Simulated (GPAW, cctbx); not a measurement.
# RbBr: what bonding does to one electron reflection, worked out

RbBr, Fm-3m (no. 225), a = 7.0100 Å, b = 7.0100 Å, c = 7.0100 Å, α = 90.00°, β = 90.00°, γ = 90.00°.

| atom | mult. | x | y | z |
| --- | --- | --- | --- | --- |
| Rb1 | 4 | 0 | 0 | 0 |
| Br1 | 4 | 1/2 | 0 | 0 |

The structure was built from the rock-salt structure type, with a starting volume within about 10 % of a database entry's, and then relaxed; it need not be the stable form.

A DFT run (GPAW, PBE, 450 eV, 5×5×5 k-points, Fermi–Dirac width 0.05 eV) gives the static X-ray structure factor of 020 as 250.847 e for the conventional cell; superposed free atoms give 249.927 e. **Problem.** Find the Fourier component V of the crystal potential and the two-beam extinction distance at 120 kV in both cases, then the holographic phase shift per nanometre.

## Step 1: Geometry

The cell volume is Ω = 344.47 Å³ and d(020) = 3.5050 Å, so g = 1/d = 0.2853 Å⁻¹.

## Step 2: The nuclei

Electrons feel nuclei as well as electrons, so the nuclear charges are summed with the same phases.

Phase sums Σ exp(2πi h·x), turned so that the total is real and positive: Rb +4.000, Br +4.000. Then F_Z = 37 × (+4.000) + 35 × (+4.000) = 288.00 e. The electron term has the same sign for this reflection.

## Step 3: Mott–Bethe

Poisson's equation, term by term, gives V = (e/4πε₀)(F_Z − F)/(πΩg²), with e/4πε₀ = 14.3996 V Å.

The prefactor is 14.3996 × 3.5050²/(π × 344.47) = 0.16346 V per electron. Free atoms: (288.00 − 249.927) × 0.16346 = 6.224 V. Crystal: (288.00 − 250.847) × 0.16346 = 6.073 V. F changes by +0.37 % and V by -2.4 %: the same 0.92 e is measured against F_Z − F = 38.1 e in place of F = 249.9 e.

## Step 4: Extinction distance

In the two-beam case ξ = 1/(λU) with U = 2γm₀eV/h², that is ξ = 150.41 V Å²/(γλV).

At 120 kV, λ = 0.03349 Å and γ = 1.2348. Free atoms: ξ = 584 Å. Crystal: ξ = 599 Å. The thickness fringes go as sin²(πt/ξ), so the two patterns slip by a quarter of a period when t|1/ξ₁ − 1/ξ₀| = 1/4, at t ≈ 605 nm. Thermal motion, absorption and many-beam coupling, left out here, change a real pattern.

## Step 5: Phase shift

A slab run (normal [001], unrelaxed) gives a mean inner potential of 7.91 V; free atoms give 10.16 V. The phase shift is φ = C_E V₀ t, with C_E = (2π/λE)(E + m₀c²)/(E + 2m₀c²).

C_E = 8.638 × 10⁻³ rad/(V nm). The shift is 0.0684 rad/nm in the crystal and 0.0878 rad/nm for free atoms. A sample 50 nm thick gives φ = 3.42 rad; read with the free-atom value it would seem 38.9 nm thick.

## Step 6: Answer

V(020) is 6.07 V against 6.22 V, and ξ is 599 against 584 Å. The phase shift is 0.068 rad/nm, and free atoms would misjudge a thickness by -22 %. Limits: static atoms, two beams.

Wall times in the study that this comes from, which may hold more runs than are used here (RbBr), on shared hosts:

| program | run | level | atoms | k-mesh | cutoff | hardware | wall time |
| --- | --- | --- | --- | --- | --- | --- | --- |
| GPAW | relaxation | PBE | 2 | 4×4×4 | 570 eV | 4 MPI ranks of Arm Neoverse N1 | 19 s |
| GPAW | SCF and density | PBE | 2 | 5×5×5 | 450 eV | 4 MPI ranks of Arm Neoverse N1 | 8.9 s |
| cctbx | structure factors | – | – | – | – | 1 thread of Arm Neoverse N1 | 0.51 s |
| GPAW | slab of the crystal | PBE | – | 3×3×1 | 450 eV | 4 MPI ranks of Arm Neoverse N1 | 76 s |

Each time is that of one step. Some steps read the files of earlier runs, which need not all be listed here.
